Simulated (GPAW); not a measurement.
# 1T-NiTe2 monolayer: dipole along the normal against field, fitted and tested on a withheld row

System: 1T-NiTe2 monolayer, 2 Te and 1 Ni in the cell. Cell as run: a = 3.764, b = 3.764, c = 20.752 Å, angles 90.0, 90.0, 120.0°, 3 atoms. From the study “Screening of a field by 1T-NiTe2 monolayer”.

Method: GPAW, PAW setups; layer in a repeated cell with vacuum, relaxation of atoms and in-plane cell; induced dipole against applied field (GPAW 26.7.0). Settings shared by all rows: cutoff 400 eV. The runs had no spin polarisation, so a magnetic state, which thin layers of d-metal atoms can have, wasn't tested. The layer's cell and atoms come from the relaxation; spin-orbit coupling and temperature are left out.

Computed values, one withheld:

```tsv
field (V/Å)	dipole along the normal (e·Å)
-0.2	?
-0.1	-0.0383
-0.05	-0.0191
0	-0.0005
0.05	0.0191
0.1	0.0383
0.2	0.0766
0.3	0.1150
```

**Question.** Choose a law, fit it, and give the withheld dipole along the normal (field = -0.2 V/Å).

**Law.** In a weak field the induced dipole is proportional to the field, so the points should lie on a straight line whose intercept is the permanent dipole. In symbols, p = c0 + c1 F, with dipole along the normal in e·Å.

**Fit.** Least squares on 7 rows: the means are 0.0714286 for F and 0.0273 for the value; the sums about the means are Sxx = 0.119286 and Sxy = 0.04574. So c1 = Sxy/Sxx = 0.383449 and c0 = 0.0273 − c1 × 0.0714286 = -8.9222e-5.

```tsv
field (V/Å)	computed	fit	computed − fit
-0.1	-0.0383	-0.03843	0.00013
-0.05	-0.0191	-0.01926	0.00016
0	-0.0005	-0.00009	-0.00041
0.05	0.0191	0.01908	0.00002
0.1	0.0383	0.03826	0.00004
0.2	0.0766	0.07660	0.00000
0.3	0.1150	0.11495	0.00005
```

The slope, 0.383 e Å²/V, is the response of the cell; times 14.40 eV Å it is a polarisability volume α of 5.52 Å³. Over the cell's area of 12.27 Å², 4πα/A = 5.66 Å, which in a slab model is d (1 − 1/ε).

**Prediction.** At field = -0.2 V/Å the law predicts -0.07678 e·Å. The computed value is -0.0766 e·Å, 0.00018 above the prediction (0.2 % of it). The row lies beyond the fitted rows, so this is an extrapolation. The miss is about equal to the rms residual of the fit, 0.00018.

Wall times in the study that this comes from, which may hold more runs than are used here (GPAW, whole script, PBE, NiTe2, 3 atoms, k-mesh 9×9, cutoff 400 eV): 8 runs, 28 s to 2.3 min each, on 1 thread of Arm Neoverse V2, shared host.

[Logs are printed without paths, hosts, clocks, repeated set-up lines and the standing remarks that a program may print on its own settings, such as how far it seeks lower states.]

[Hosts, paths, dates, database ids (printed as entryN), source tags and the programs' standing remarks are cut or masked in the printed files.]
